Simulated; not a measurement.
Records of electronic-structure calculations.

LuHg3: relaxing a made-up structure. Symmetry: Fm-3m, No. 225, cubic system. Conventional cell: a = 7.204 Å, b = 7.204 Å, c = 7.204 Å, α = 90.00°, β = 90.00°, γ = 90.00°. Nearest to Hg lie 4 Lu at 3.12 Å and 4 Hg at 3.12 Å. Nearest to Hg lie 8 Hg at 3.12 Å. Nearest to Lu lie 8 Hg at 3.12 Å. Farther neighbours are not listed. The calculation used DFT, PBE, plane-wave PAW, files of the set soft_1, scalar-relativistic, no spin, cell and ions relaxed at zero pressure; PAW set soft_1 (and 1 further level or step), with cutoff 420 eV, 6×6×6 k-mesh, Fermi-Dirac occupations, smearing width 0.05 eV, PAW set soft 1 in one of its runs. The space group, relaxed is Fm-3m and the conventional cell is a = 7.204, b = 7.204, c = 7.204 Å; α = 90.0°, β = 90.0°, γ = 90.0°. The volume per atom is 23.36 Å³ (guess 24.50). It took 2 runs, 12 s in all on 4 threads of Arm Neoverse V2, shared host (the runs of this entry). LuHg3 relaxes to Fm-3m with a = 7.204, b = 7.204 and c = 7.204 Å. The guessed volume was 5 % too large. Bands cross the Fermi level, so it is a metal or semimetal at this level. The electron count is odd, which forces that without spin polarisation or a larger cell. Spin-orbit coupling is left out, which can matter for elements this heavy.

```xyz
4
Lattice="0.0000 3.6018 3.6018 3.6018 0.0000 3.6018 3.6018 3.6018 0.0000" Properties=species:S:1:pos:R:3 pbc="T T T"
Hg    5.4027    5.4027    5.4027
Hg    3.6018    3.6018    3.6018
Hg    1.8009    1.8009    1.8009
Lu    0.0000    0.0000    0.0000
```

[Logs are printed without paths, hosts, clocks, repeated set-up lines and the standing remarks that a program may print on its own settings, such as how far it seeks lower states.]

[Hosts, paths, dates, database ids (printed as entryN), source tags and the programs' standing remarks are cut or masked in the printed files.]
